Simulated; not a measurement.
Consider Zr2CO2/Zr2CO2 (MXene bilayer).

The cell holds 10 atoms: 2 C, 4 Zr and 4 O. Its edges and angles: a = 3.260 Å, b = 3.260 Å, c = 47.900 Å, α = 90.0°, β = 90.0°, γ = 120.0°. Regions: layer 1 (Zr2CO2), 5 atoms (1 C, 2 Zr and 2 O); layer 2 (Zr2CO2), 5 atoms (1 C, 2 Zr and 2 O). Vacuum lies along c.

```xyz
10
Lattice="3.2600 0.0000 0.0000 -1.6300 2.8232 0.0000 0.0000 0.0000 47.9000" Properties=species:S:1:pos:R:3
C     0.0000    0.0000   20.0434
Zr    0.0000    1.8822   21.4241
Zr    1.6300    0.9411   18.6627
O     1.6300    0.9411   22.3231
O     0.0000    1.8822   17.7643
C     0.0000    0.0000   27.8566
Zr    1.6300    0.9411   29.2373
Zr    0.0000    1.8822   26.4759
O     0.0000    1.8822   30.1357
O     1.6300    0.9411   25.5769
```

The structure was relaxed with LDA. The runs that relaxed it are not among those shown.

Gaps computed with an electronic-structure code without a self-energy: LDA 0.87 eV and HSE06 1.67 eV.

**Question.** Estimate the G0W0@LDA gap with 6×6×1 mesh, 408 empty bands, screening to 55 eV, PAW set soft_1 files.

About 1.54 eV: on its mesh the run moves the gap from 0.87 eV by +0.67 eV. Among the scalar-relativistic levels given, HSE06 is nearest (+0.13 eV). Bands and cutoff are finite, so the gap is not at the basis limit. The miss can reach some tenths of an eV and take either sign; the mesh is an error of its own. The mesh in the plane is coarse for a sheet; gap and any exciton binding can still move on denser ones. The many-body steps are scalar-relativistic: spin-orbit coupling is not in them.

Wall times in the study that this comes from, which may hold more runs than are used here (Zr2CO2, 10 atoms, cutoff 420 eV), all on 8 threads of Arm Neoverse V2, shared host:

| run | level | k-mesh | empty bands | screening cutoff | frequencies | runs | wall time |
| --- | --- | --- | --- | --- | --- | --- | --- |
| cell relaxation | LDA | 9×9×1 | – | – | – | 3 | 30 to 42 s each |
| SCF and bands | LDA | 6×6×1 | – | – | – | 3 | 4.3 to 7.2 s each |
| SCF | LDA | 12×12×1 | – | – | – | 3 | 5 to 7.7 s each |
| G0W0 | LDA | 6×6×1 | 392 | 55 eV | contour deformation | 1 | 3.2 min |
| SCF and bands | HSE06 | 6×6×1 | – | – | – | 3 | 64 to 78 s each |
| SCF and bands | LDA, spin-orbit | 6×6×1 | – | – | – | 3 | 18 to 28 s each |
| G0W0 | LDA | 6×6×1 | 157 | 30 eV | contour deformation | 1 | 46 s |
| G0W0 | HSE06 | 6×6×1 | 182 | 33 eV | contour deformation | 1 | 3.8 min |
| G0W0 | LDA | 6×6×1 | 388 | 55 eV | contour deformation | 1 | 1.8 min |
| G0W0 | LDA | 6×6×1 | 156 | 30 eV | contour deformation | 1 | 36 s |
| G0W0 | LDA | 6×6×1 | 408 | 55 eV | contour deformation | 1 | 3.4 min |
| G0W0 | LDA | 6×6×1 | 164 | 30 eV | contour deformation | 1 | 49 s |

[Paths, hosts, dates, memory and timing lines, banners, echoed tables and standing remarks are left out of the program output.]

[Logs are printed without paths, hosts, clocks, repeated set-up lines and the standing remarks that a program may print on its own settings, such as how far it seeks lower states.]

[Runs of the session that timed out or met a known fault of the program may be left out.]

[Cells called generated may have been cut or substituted from an entry of the Crystallography Open Database or the Materials Project.]

[Hosts, paths, dates, database ids (printed as entryN), source tags and the programs' standing remarks are cut or masked in the printed files.]
